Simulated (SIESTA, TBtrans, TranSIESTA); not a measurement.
# Green-function transport: 7 atomic layers of Si(001) between CoSi2(001) leads (relaxed at zero bias, lead layers held)

A study of how the conductance of 7 atomic layers of Si(001) between CoSi2(001) leads (relaxed at zero bias, lead layers held) changes with the level of theory. The current runs along the third cell vector; the first and last atoms are layers of the leads.

Method: PBE, numerical atomic orbitals (DZP), PseudoDojo norm-conserving files converted to PSML; other levels are named step by step, in the first sound run; inputs show where later runs differ, in SIESTA 5.4.2, TranSIESTA 5.4.2 and TBtrans 5.4.2.

Most raw output is cut from this account.

## 1. The structure

The cell holds 45 atoms: 12 Co and 33 Si. Its edges and angles: a = 3.818 Å, b = 3.818 Å, c = 43.600 Å, α = 90.0°, β = 90.0°, γ = 90.0°. Regions: left electrode layer, 12 atoms (4 Co and 8 Si); scattering region, 21 atoms (4 Co and 17 Si); right electrode layer, 12 atoms (4 Co and 8 Si). The structure's axis is c.

## 2. Relaxing the channel

Contact distances set the coupling to the leads, so they are relaxed before any transport step; the lead layers are held so that they stay copies of the electrode cell.

File RELAX.fdf:

```
SystemLabel RELAX
NumberOfAtoms 45
NumberOfSpecies 2
%block ChemicalSpeciesLabel
  1 27 Co
  2 14 Si
%endblock ChemicalSpeciesLabel
LatticeConstant 1.0 Ang
%block LatticeVectors
  3.818377 0.000000 0.000000
  0.000000 3.818377 0.000000
  0.000000 0.000000 43.599500
%endblock LatticeVectors
AtomicCoordinatesFormat Ang
%block AtomicCoordinatesAndAtomicSpecies
  0.000000 0.000000 0.675000 1
  1.909188 0.000000 2.025000 2
  0.000000 1.909188 2.025000 2
  1.909188 1.909188 3.375000 1
  1.909188 0.000000 4.725000 2
  0.000000 1.909188 4.725000 2
  0.000000 0.000000 6.075000 1
  1.909188 0.000000 7.425000 2
  0.000000 1.909188 7.425000 2
  1.909188 1.909188 8.775000 1
  1.909188 0.000000 10.125000 2
  0.000000 1.909188 10.125000 2
  0.000000 0.000000 11.475000 1
  1.909188 0.000000 12.825000 2
  0.000000 1.909188 12.825000 2
  1.909188 1.909188 14.175000 1
  1.909188 0.000000 15.525000 2
  0.000000 1.909188 15.525000 2
  0.000000 0.000000 16.975000 2
  1.909188 0.000000 18.358250 2
  1.909188 1.909188 19.741500 2
  0.000000 1.909188 21.124750 2
  0.000000 0.000000 22.508000 2
  1.909188 0.000000 23.891250 2
  1.909188 1.909188 25.274500 2
  1.909188 0.000000 26.724500 2
  0.000000 1.909188 26.724500 2
  0.000000 0.000000 28.074500 1
  1.909188 0.000000 29.424500 2
  0.000000 1.909188 29.424500 2
  1.909188 1.909188 30.774500 1
  1.909188 0.000000 32.124500 2
  0.000000 1.909188 32.124500 2
  0.000000 0.000000 33.474500 1
  1.909188 0.000000 34.824500 2
  0.000000 1.909188 34.824500 2
  1.909188 1.909188 36.174500 1
  1.909188 0.000000 37.524500 2
  0.000000 1.909188 37.524500 2
  0.000000 0.000000 38.874500 1
  1.909188 0.000000 40.224500 2
  0.000000 1.909188 40.224500 2
  1.909188 1.909188 41.574500 1
  1.909188 0.000000 42.924500 2
  0.000000 1.909188 42.924500 2
%endblock AtomicCoordinatesAndAtomicSpecies
XC.Functional GGA
XC.Authors PBE
PAO.BasisSize DZP
PAO.EnergyShift 0.01 Ry
PAO.SplitNorm 0.15
Mesh.Cutoff 250 Ry
ElectronicTemperature 800 K
Spin non-polarized
MaxSCFIterations 70
SCF.MustConverge true
SCF.DM.Tolerance 0.001
SCF.H.Tolerance 0.01 eV
SCF.Mixer.Method Pulay
SCF.Mixer.Weight 0.05
SCF.Mixer.History 10
WriteMullikenPop 1
%block kgrid.MonkhorstPack
  5 0 0 0.0
  0 5 0 0.0
  0 0 1 0.0
%endblock kgrid.MonkhorstPack
Diag.ParallelOverK true
MD.TypeOfRun Broyden
MD.Steps 16
MD.MaxForceTol 0.08 eV/Ang
MD.MaxDispl 0.15 Ang
Geometry.Must.Converge false
WriteForces true
WriteMDXmol true
%block Geometry.Constraints
  atom [1 -- 12]
  atom [34 -- 45]
%endblock Geometry.Constraints
```

Started as:

```console
$ OMP_NUM_THREADS=1 mpirun -n 4 siesta RELAX.fdf > relax.out
```

Wall time 20 min (4 MPI ranks of Arm Neoverse V2, shared host); peak memory 1.8 GiB.

Relaxation path:

| step | energy less that of the first step (eV) |
| --- | --- |
| 1 | 0.0000 |
| 2 | -0.2697 |
| 3 | -0.5301 |
| 4 | -0.5333 |
| 5 | -0.5912 |
| 6 | -0.6115 |
| 7 | -0.6311 |
| 8 | -0.6329 |
| 9 | -0.6393 |
| 10 | -0.6479 |

The atoms that moved most (Å):

```csv
atom,dx,dy,dz,length
Si26,0.000,0.000,0.256,0.256
Si17,0.000,0.000,-0.249,0.249
Si29,0.000,0.000,0.102,0.102
Si14,0.000,0.000,-0.087,0.087
Si24,0.000,0.000,-0.078,0.078
Si20,0.000,0.000,0.077,0.077
Si30,0.000,0.000,0.071,0.071
Si19,0.000,0.000,0.058,0.058
```

Numbers from this step:

- free energy: -53769.1066 eV
- Fermi energy: -4.628 eV
- orbitals: 657
- largest force component on a free atom: 0.07459 eV/Å
- geometry steps: 11

The path lists 10 of the run's 11 geometries; the energy of the last one is missing from the table. From the first geometry to the last the energy changes by -0.653 eV.

## 3. Bulk run of the lead

This step: PBE, numerical atomic orbitals (DZP), PseudoDojo norm-conserving files converted to PSML; periodic bulk run (SIESTA 5.4.2).

System of this step: principal layer of the lead. Symmetry: Fm-3m, No. 225, cubic system. Conventional cell: a = 5.400 Å, b = 5.400 Å, c = 5.400 Å, α = 90.00°, β = 90.00°, γ = 90.00°. Co has 8 Si at 2.34 Å nearest. Si has 4 Co at 2.34 Å nearest. Farther neighbours are not listed.

The half-infinite leads enter through self-energies, which come from the Hamiltonian of one bulk principal layer. This run also gives the lead's Fermi level, to which the junction is matched.

File ELEC.fdf:

```
SystemLabel ELEC
NumberOfAtoms 12
NumberOfSpecies 2
%block ChemicalSpeciesLabel
  1 27 Co
  2 14 Si
%endblock ChemicalSpeciesLabel
LatticeConstant 1.0 Ang
%block LatticeVectors
  3.818377 0.000000 0.000000
  0.000000 3.818377 0.000000
  0.000000 0.000000 10.800000
%endblock LatticeVectors
AtomicCoordinatesFormat Ang
%block AtomicCoordinatesAndAtomicSpecies
  0.000000 0.000000 0.675000 1
  1.909188 0.000000 2.025000 2
  0.000000 1.909188 2.025000 2
  1.909188 1.909188 3.375000 1
  1.909188 0.000000 4.725000 2
  0.000000 1.909188 4.725000 2
  0.000000 0.000000 6.075000 1
  1.909188 0.000000 7.425000 2
  0.000000 1.909188 7.425000 2
  1.909188 1.909188 8.775000 1
  1.909188 0.000000 10.125000 2
  0.000000 1.909188 10.125000 2
%endblock AtomicCoordinatesAndAtomicSpecies
XC.Functional GGA
XC.Authors PBE
PAO.BasisSize DZP
PAO.EnergyShift 0.01 Ry
PAO.SplitNorm 0.15
Mesh.Cutoff 300 Ry
ElectronicTemperature 300 K
Spin non-polarized
MaxSCFIterations 200
SCF.MustConverge true
SCF.DM.Tolerance 0.0001
SCF.H.Tolerance 0.001 eV
SCF.Mixer.Method Pulay
SCF.Mixer.Weight 0.05
SCF.Mixer.History 10
WriteMullikenPop 1
%block kgrid.MonkhorstPack
  8 0 0 0.0
  0 8 0 0.0
  0 0 10 0.0
%endblock kgrid.MonkhorstPack
Diag.ParallelOverK true
TS.HS.Save true
TS.DE.Save true
```

Started as:

```console
$ OMP_NUM_THREADS=1 mpirun -n 4 siesta ELEC.fdf > dzp.lead.out
```

It took 42 s on 4 MPI ranks; peak memory 0.9 GiB.

Numbers from this step:

```yaml
free_energy: -17578.6028 eV
fermi_energy: -4.790 eV
orbitals: 180
largest_coupling_past_the_next_principal_layer: 0 eV
```

SIESTA lists orbital radii in bohr. The longest on the lead's atoms, 6.84 bohr, is 3.62 Å, so two such orbitals overlap up to 7.24 Å; the nearest atoms of layers two apart are 12.30 Å apart. The projectors of the pseudopotentials let the Hamiltonian reach a little farther than the overlap.

The open system couples each principal layer to its neighbours alone. The stored Hamiltonian has no element past the next layer.

## 4. Self-consistent junction, 0 V

This step: PBE, numerical atomic orbitals (DZP), PseudoDojo norm-conserving files converted to PSML; open system by non-equilibrium Green functions (TranSIESTA 5.4.2).

System of this step: 7 atomic layers of Si(001) between CoSi2(001) leads as built, then relaxed. The cell holds 45 atoms: 12 Co and 33 Si. Cell: a = 3.818 Å, b = 3.818 Å, c = 43.600 Å, α = 90.0°, β = 90.0°, γ = 90.0°. Regions: left electrode layer, 12 atoms (4 Co and 8 Si); scattering region, 21 atoms (4 Co and 17 Si); right electrode layer, 12 atoms (4 Co and 8 Si). The structure's axis is c.

The scattering region is made self-consistent with the leads attached; the density comes from a contour in the complex plane, and the charge is free to flow in or out.

File DEV.fdf:

```
SystemLabel DEV
NumberOfAtoms 45
NumberOfSpecies 2
%block ChemicalSpeciesLabel
  1 27 Co
  2 14 Si
%endblock ChemicalSpeciesLabel
LatticeConstant 1.0 Ang
%block LatticeVectors
  3.818377 0.000000 0.000000
  0.000000 3.818377 0.000000
  0.000000 0.000000 43.599500
%endblock LatticeVectors
AtomicCoordinatesFormat Ang
%block AtomicCoordinatesAndAtomicSpecies
  0.000000 0.000000 0.675000 1
  1.909188 0.000000 2.025000 2
  0.000000 1.909188 2.025000 2
  1.909188 1.909188 3.375000 1
  1.909188 0.000000 4.725000 2
  0.000000 1.909188 4.725000 2
  0.000000 0.000000 6.075000 1
  1.909188 0.000000 7.425000 2
  0.000000 1.909188 7.425000 2
  1.909188 1.909188 8.775000 1
  1.909188 0.000000 10.125000 2
  0.000000 1.909188 10.125000 2
  -0.000000 -0.000000 11.466255 1
  1.909188 -0.000000 12.738417 2
  0.000000 1.909188 12.767582 2
  1.909188 1.909188 14.146469 1
  1.909188 -0.000000 15.276255 2
  -0.000000 1.909188 15.506170 2
  -0.000000 -0.000001 17.033462 2
  1.909188 -0.000000 18.435185 2
  1.909188 1.909188 19.781462 2
  -0.000000 1.909188 21.123594 2
  -0.000000 -0.000001 22.466181 2
  1.909188 -0.000000 23.813214 2
  1.909188 1.909188 25.216988 2
  1.909188 0.000000 26.980542 2
  -0.000000 1.909189 26.745531 2
  -0.000000 -0.000000 28.109145 1
  1.909188 0.000000 29.526399 2
  -0.000000 1.909189 29.495550 2
  1.909189 1.909189 30.804067 1
  1.909188 -0.000000 32.172316 2
  -0.000000 1.909188 32.154388 2
  0.000000 0.000000 33.474500 1
  1.909188 0.000000 34.824500 2
  0.000000 1.909188 34.824500 2
  1.909188 1.909188 36.174500 1
  1.909188 0.000000 37.524500 2
  0.000000 1.909188 37.524500 2
  0.000000 0.000000 38.874500 1
  1.909188 0.000000 40.224500 2
  0.000000 1.909188 40.224500 2
  1.909188 1.909188 41.574500 1
  1.909188 0.000000 42.924500 2
  0.000000 1.909188 42.924500 2
%endblock AtomicCoordinatesAndAtomicSpecies
XC.Functional GGA
XC.Authors PBE
PAO.BasisSize DZP
PAO.EnergyShift 0.01 Ry
PAO.SplitNorm 0.15
Mesh.Cutoff 300 Ry
ElectronicTemperature 300 K
Spin non-polarized
MaxSCFIterations 200
SCF.MustConverge true
SCF.DM.Tolerance 0.002
SCF.H.Tolerance 0.03 eV
TS.SCF.DM.Tolerance 0.0001
TS.SCF.H.Tolerance 2.205e-04 Ry
SCF.Mixer.Method Pulay
SCF.Mixer.Weight 0.05
SCF.Mixer.History 10
WriteMullikenPop 1
%block kgrid.MonkhorstPack
  8 0 0 0.0
  0 8 0 0.0
  0 0 2 0.0
%endblock kgrid.MonkhorstPack
%block TS.Elecs
  Left
  Right
%endblock TS.Elecs
%block TS.Elec.Left
  HS ELEC.TSHS
  DM-init bulk
  chemical-potential Left
  semi-inf-direction -A3
  electrode-position 1
  bulk true
  Eta 0.0001 eV
  Out-of-core true
  tbt.Out-of-core false
%endblock TS.Elec.Left
%block TS.Elec.Right
  HS ELEC.TSHS
  DM-init bulk
  chemical-potential Right
  semi-inf-direction +A3
  electrode-position end -1
  bulk true
  Eta 0.0001 eV
  Out-of-core true
  tbt.Out-of-core false
%endblock TS.Elec.Right
%block TS.ChemPots
  Left
  Right
%endblock TS.ChemPots
%block TS.ChemPot.Left
  mu V/2
  contour.eq
    begin
      C-Left
      T-Left
    end
%endblock TS.ChemPot.Left
%block TS.Contour.C-Left
  part circle
  from -120.0 eV + V/2 to -10 kT + V/2
  points 40
  method g-legendre
%endblock TS.Contour.C-Left
%block TS.Contour.T-Left
  part tail
  from prev to inf
  points 10
  method g-fermi
%endblock TS.Contour.T-Left
%block TS.ChemPot.Right
  mu -V/2
  contour.eq
    begin
      C-Right
      T-Right
    end
%endblock TS.ChemPot.Right
%block TS.Contour.C-Right
  part circle
  from -120.0 eV - V/2 to -10 kT - V/2
  points 40
  method g-legendre
%endblock TS.Contour.C-Right
%block TS.Contour.T-Right
  part tail
  from prev to inf
  points 10
  method g-fermi
%endblock TS.Contour.T-Right
TS.Elecs.Neglect.Principal true
TS.Contours.Eq.Pole 2.5 eV
%block TS.Contours.nEq
  neq
%endblock TS.Contours.nEq
%block TS.Contour.nEq.neq
  part line
  from -|V|/2 - 5 kT to |V|/2 + 5 kT
  delta 0.02 eV
  method mid-rule
%endblock TS.Contour.nEq.neq
Diag.ParallelOverK true
SaveElectrostaticPotential true
DM.UseSaveDM true
SolutionMethod transiesta
TS.Voltage 0 eV
TS.SCF.dQ.Converge false
TS.Contours.nEq.Eta 0.005 eV
```

Started as:

```console
$ OMP_NUM_THREADS=1 mpirun -n 4 siesta DEV.fdf > dzp.scf0.out
```

Run time: 29 min. Hardware: 4 MPI ranks; peak memory 1.8 GiB.

Numbers from this step:

- orbitals: 657
- excess charge of the open region: -0.00575 e

The open region is not held to a fixed charge; it ends 0.0057 electron under neutrality, which is small.

## 5. Transmission at zero bias

This step: PBE, numerical atomic orbitals (DZP), PseudoDojo norm-conserving files converted to PSML; open system by non-equilibrium Green functions (TBtrans 5.4.2).

With the Hamiltonian fixed, the transmission follows on an energy grid along the real axis; no further self-consistency is needed.

File TBT.fdf:

```
TS.Voltage 0 eV
%block TBT.k
  14 0 0 0.0
  0 14 0 0.0
  0 0 1 0.0
%endblock TBT.k
%block TBT.Contour.line
  from -0.62 eV to 0.62 eV
  delta 0.04 eV
  method mid-rule
%endblock TBT.Contour.line
TBT.T.Bulk true
TBT.DOS.Gf true
TBT.T.Eig 0
TBT.Elecs.Eta 0.0001 eV
%include DEV.fdf
```

Started as:

```console
$ OMP_NUM_THREADS=1 mpirun -n 4 tbtrans TBT.fdf > dzp.tbt0.out
```

Wall time 6.1 min (4 MPI ranks); peak memory 0.3 GiB.

Numbers from this step:

* transmission at the Fermi level: 0.1041
* open channels of the lead: 1.545
* conductance: 0.1063 G₀
* conductance per area: 5.65e13 S/m²

One spin. The transmission by energy, zero at the Fermi level:

energy (eV), transmission and a bar from the least value:
```
   -0.600      0.150 ############################
   -0.560      0.157 ##############################
   -0.520      0.147 ###########################
   -0.480      0.153 #############################
   -0.440      0.143 ##########################
   -0.400      0.116 ###################
   -0.360      0.104 ################
   -0.320      0.096 #############
   -0.280      0.096 #############
   -0.240      0.098 ##############
   -0.200      0.098 ##############
   -0.160      0.098 ##############
   -0.120      0.102 ###############
   -0.080      0.112 ##################
   -0.040      0.107 ################
    0.000      0.104 ################
    0.040      0.109 #################
    0.080      0.112 ##################
    0.120      0.075 ########
    0.160      0.065 #####
    0.200      0.063 #####
    0.240      0.064 #####
    0.280      0.088 ###########
    0.320      0.069 ######
    0.360      0.087 ###########
    0.400      0.099 ##############
    0.440      0.076 ########
    0.480      0.060 ####
    0.520      0.074 #######
    0.560      0.055 ##
    0.600      0.046
```

At the mean Fermi level; k in fractions of b1, b2. Transmission by k, the first 40 of 100 rows:

```csv
k1,k2,weight,t
-0.4286,0,0.0102,5.23e-6
-0.3571,0,0.0102,0.1913
-0.2857,0,0.0102,0.602
-0.2143,0,0.0102,0.175
-0.1429,0,0.0102,0.2541
-0.07143,0,0.0102,0.3257
0,0,0.005102,0.3592
0.5,0,0.005102,1.78e-5
-0.4286,0.07143,0.0102,0.0103
-0.3571,0.07143,0.0102,0.01891
-0.2857,0.07143,0.0102,0.03743
-0.2143,0.07143,0.0102,0.2448
-0.1429,0.07143,0.0102,0.2528
-0.07143,0.07143,0.0102,0.3192
0,0.07143,0.0102,0.3268
0.07143,0.07143,0.0102,0.3192
0.1429,0.07143,0.0102,0.2528
0.2143,0.07143,0.0102,0.2448
0.2857,0.07143,0.0102,0.03743
0.3571,0.07143,0.0102,0.01891
0.4286,0.07143,0.0102,0.0103
0.5,0.07143,0.0102,3.64e-4
-0.4286,0.1429,0.0102,0.08977
-0.3571,0.1429,0.0102,0.02967
-0.2857,0.1429,0.0102,0.0346
-0.2143,0.1429,0.0102,0.1789
-0.1429,0.1429,0.0102,0.3227
-0.07143,0.1429,0.0102,0.2429
0,0.1429,0.0102,0.2434
0.07143,0.1429,0.0102,0.2429
0.1429,0.1429,0.0102,0.3227
0.2143,0.1429,0.0102,0.1789
0.2857,0.1429,0.0102,0.0346
0.3571,0.1429,0.0102,0.02967
0.4286,0.1429,0.0102,0.08977
0.5,0.1429,0.0102,1.51e-10
-0.4286,0.2143,0.0102,6.23e-11
-0.3571,0.2143,0.0102,0.002971
-0.2857,0.2143,0.0102,0.1882
-0.2143,0.2143,0.0102,0.1304
```

Mulliken DOS an atom, one spin over height of the atomic layer and energy from the Fermi level.

Ten even steps from '0' (0.024 states/eV) to '9' (0.748 states/eV), each cell a mean:
```
1011100000010010
1010000000001010
1010000000001010
1011100000111010
1010100000111010
2011100000111020
2011110001221020
2011100000111020
2011100000101020
3021110001112020
3021100000112031
3021100000112031
3021100000112031
3021100000112031
3021100000112031
4021100000112041
4120100000002141
6121100000102151
6131110001113161
7141110001114172
9141110001114182
9141110001113181
```
Columns: height of the atomic layer (Å) from 11.5 to 32.2 (not evenly spaced); rows upwards: energy from the Fermi level (eV) from -0.6 to 0.6.

One spin. The open channels of the lead by energy, zero at the Fermi level:

```
energy (eV)  open channels of the lead
     -0.600                       2.08
     -0.560                       2.28
     -0.520                       2.24
     -0.480                       2.24
     -0.440                       2.09
     -0.400                       1.95
     -0.360                       1.99
     -0.320                       1.89
     -0.280                       1.77
     -0.240                       1.69
     -0.200                       1.65
     -0.160                       1.61
     -0.120                       1.51
     -0.080                       1.50
     -0.040                       1.54
      0.000                       1.54
      0.040                       1.54
      0.080                       1.54
      0.120                       1.48
      0.160                       1.36
      0.200                       1.28
      0.240                       1.24
      0.280                       1.28
      0.320                       1.18
      0.360                       1.18
      0.400                       1.14
      0.440                       1.16
      0.480                       1.16
      0.520                       1.10
      0.560                       1.08
      0.600                      0.913
```

One spin; device region. Density of states, device against energy, zero at the Fermi level; read off at these points:

| energy (eV) | density of states, device (states/eV) |
| --- | --- |
| -0.600 | 3.90 |
| -0.560 | 4.47 |
| -0.520 | 3.91 |
| -0.480 | 4.31 |
| -0.440 | 3.79 |
| -0.400 | 3.13 |
| -0.360 | 2.93 |
| -0.320 | 2.59 |
| -0.280 | 2.47 |
| -0.240 | 2.59 |
| -0.200 | 2.45 |
| -0.160 | 2.68 |
| -0.120 | 2.42 |
| -0.080 | 2.66 |
| -0.040 | 2.60 |
| 0.000 | 2.43 |
| 0.040 | 2.44 |
| 0.080 | 2.74 |
| 0.120 | 2.02 |
| 0.160 | 1.82 |
| 0.200 | 1.81 |
| 0.240 | 2.02 |
| 0.280 | 3.16 |
| 0.320 | 1.83 |
| 0.360 | 1.78 |
| 0.400 | 1.89 |
| 0.440 | 1.89 |
| 0.480 | 1.60 |
| 0.520 | 2.00 |
| 0.560 | 1.49 |
| 0.600 | 1.60 |

The conductance is 0.106 G0. By hand: With G0 = 2e²/h = 77.48 µS, G = 0.106 × 77.48 µS = 8.23 µS, a resistance of 121 kΩ a cell. Per area that is a resistance of 0.0177 Ω µm², or 16.5 fΩ m² once the contact resistance of the lead's 1.539 channels (thermal mean) is taken off.

## 6. The junction at zero bias, case periodic cell

This step: PBE, numerical atomic orbitals (DZP), PseudoDojo norm-conserving files converted to PSML; periodic run of the junction (SIESTA 5.4.2).

Changed here: periodic cell. A periodic run needs no contour and no self-energies in its cycle; at zero bias it agrees with the open one where the leads screen well.

DEV.fdf, as its differences from that of step 4:

```diff
@@ -71,6 +71,4 @@
 SCF.MustConverge true
-SCF.DM.Tolerance 0.002
-SCF.H.Tolerance 0.03 eV
-TS.SCF.DM.Tolerance 0.0001
-TS.SCF.H.Tolerance 2.205e-04 Ry
+SCF.DM.Tolerance 0.0001
+SCF.H.Tolerance 0.001 eV
 SCF.Mixer.Method Pulay
@@ -168,5 +166,3 @@
 DM.UseSaveDM true
-SolutionMethod transiesta
-TS.Voltage 0 eV
-TS.SCF.dQ.Converge false
-TS.Contours.nEq.Eta 0.005 eV
+SolutionMethod diagon
+TS.HS.Save true
```

Started as:

```console
$ OMP_NUM_THREADS=1 mpirun -n 4 siesta DEV.fdf > periodic.scf0.out
```

Elapsed: 14 min, on 4 MPI ranks; peak memory 1.8 GiB.

Counted from each run's Fermi level, the end layer's on-site energies lie 0.019 eV from those of the bulk electrode, a small step on average.

(Part 1 of 2 ends here.)

[Logs are printed without paths, hosts, clocks, repeated set-up lines and the standing remarks that a program may print on its own settings, such as how far it seeks lower states.]

[Hosts, paths, dates, database ids (printed as entryN), source tags and the programs' standing remarks are cut or masked in the printed files.]
